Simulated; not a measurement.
In2GaAsP2 (zincblende [001] superlattice), computed twice by G0W0.

The cell holds 12 atoms: 4 In, 4 P, 2 Ga and 2 As. Its edges and angles: a = 4.105 Å, b = 4.098 Å, c = 17.447 Å, α = 90.0°, β = 90.0°, γ = 90.0°. It derives from InP. Regions: InP, 8 atoms (4 In and 4 P); GaAs, 4 atoms (2 Ga and 2 As). The structure's axis is c.

```xyz
12
Lattice="4.1051 0.0000 0.0000 0.0000 4.0980 0.0000 0.0000 0.0000 17.4471" Properties=species:S:1:pos:R:3 pbc="T T T"
In    0.0000    0.0000    0.7555
P     2.0525    0.0000    2.2430
In    2.0525    2.0490    3.7379
P     0.0000    2.0490    5.2260
In    0.0000    0.0000    6.7187
P     2.0525    0.0000    8.2070
In    2.0525    2.0490    9.6985
P     0.0000    2.0490   11.1982
Ga    0.0000    0.0000   12.4688
As    2.0525    0.0000   13.8464
Ga    2.0525    2.0490   15.2292
As    0.0000    2.0490   16.5946
```

The structure was relaxed with PBEsol. The runs that relaxed it are not among those shown.

The first (start PBEsol, 4×4×2 mesh, 1224 empty bands, screening to 150 eV, PAW set soft_1 files; 1 × NVIDIA H100 80GB HBM3 (shared by 6 runs) with 3 threads of AMD EPYC 7R13 (Zen 3), shared host) gave, on its mesh: starting gap 0.35 eV, G0W0 gap 0.95 eV, RPA ε∞ (mean) 60.25, 4.1 min.

The second changes empty bands from 1224 to 309 and screening cutoff (eV) from 150.0 to 60. What does it give?

It gave: starting gap 0.35 eV, G0W0 gap 0.97 eV, RPA ε∞ (mean) 60.30, 62 s. The G0W0 gap moves by +0.02 eV, +0.00 eV from the start and +0.02 eV from the correction. Σc changes by +0.39 eV at the valence top and +0.41 eV at the conduction bottom, and Σx − Vxc between them by +0.00 eV.

Limits: not at the basis limit; mesh may overstate the screening; no spin-orbit coupling; coarse k mesh.

[Paths, hosts, dates, memory and timing lines, banners, echoed tables and standing remarks are left out of the program output.]

[Logs are printed without paths, hosts, clocks, repeated set-up lines and the standing remarks that a program may print on its own settings, such as how far it seeks lower states.]

[Runs of the session that timed out or met a known fault of the program may be left out.]

[Cells called generated may have been cut or substituted from an entry of the Crystallography Open Database or the Materials Project.]

[Hosts, paths, dates, database ids (printed as entryN), source tags and the programs' standing remarks are cut or masked in the printed files.]
